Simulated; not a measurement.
**What do other settings change for twisted h-ZnO/Janus MoSSe double bilayer, 38.21° (70 atoms)?**

The cell holds 70 atoms: 14 Zn, 14 O, 14 Mo, 14 S and 14 Se. Cell: a = 8.612 Å, b = 8.612 Å, c = 28.730 Å, α = 90.0°, β = 90.0°, γ = 120.0°. It derives from ZnO and MoSeS. h-ZnO (a = 3.29 Å) under Janus MoSSe (a = 3.22 Å), double bilayer, commensurate cell of 7 unit cells a layer, twist 38.21 deg, both strained to the mean lattice constant; facing planes 3.44, 3.47, 3.36 Å apart; 12 Å of vacuum; layers as built, displaced by a Gaussian of 0.01 Å. Regions: layer 1, 14 atoms (7 Zn and 7 O); layer 2, 14 atoms (7 Zn and 7 O); layer 3, 21 atoms (7 Mo, 7 S and 7 Se); layer 4, 21 atoms (7 Mo, 7 S and 7 Se). Vacuum lies along c.

Geometry: as built.

Reference run: Kohn-Sham DFT, PBE+D3(BJ), PAW (set soft_2), plane waves, cutoff 420 eV, Γ point, fixed occupations.

* r.m.s. force component: 0.1898 eV/Å
* gap (highest filled to lowest empty level): 1.089 eV
* SCF cycles: 13
* time: 39 s on 4 threads of Arm Neoverse V2, shared host

Variants, in no order:
A. functional r2SCAN+D3(BJ) (500 eV)
B. isolated slab (cell lengthened by the program)
C. functional BLYP+D3(BJ)
D. dispersion D4

**Question.** Rank the variants by how far their forces lie from the reference's, least first.

D, B, A, C.

```
                                          variant  Δ force, r.m.s. (meV/Å)  share of r.m.s. force (%)
                                 D. dispersion D4                     8.40                       4.43
B. isolated slab (cell lengthened by the program)                     13.4                       7.06
             A. functional r2SCAN+D3(BJ) (500 eV)                     68.5                       36.1
                        C. functional BLYP+D3(BJ)                      139                       73.1
```

The slab bears a dipole and has periodic images along its normal, so a spurious field crosses the vacuum.

[Logs are printed without paths, hosts, clocks, repeated set-up lines and the standing remarks that a program may print on its own settings, such as how far it seeks lower states.]

[Hosts, paths, dates, database ids (printed as entryN), source tags and the programs' standing remarks are cut or masked in the printed files.]
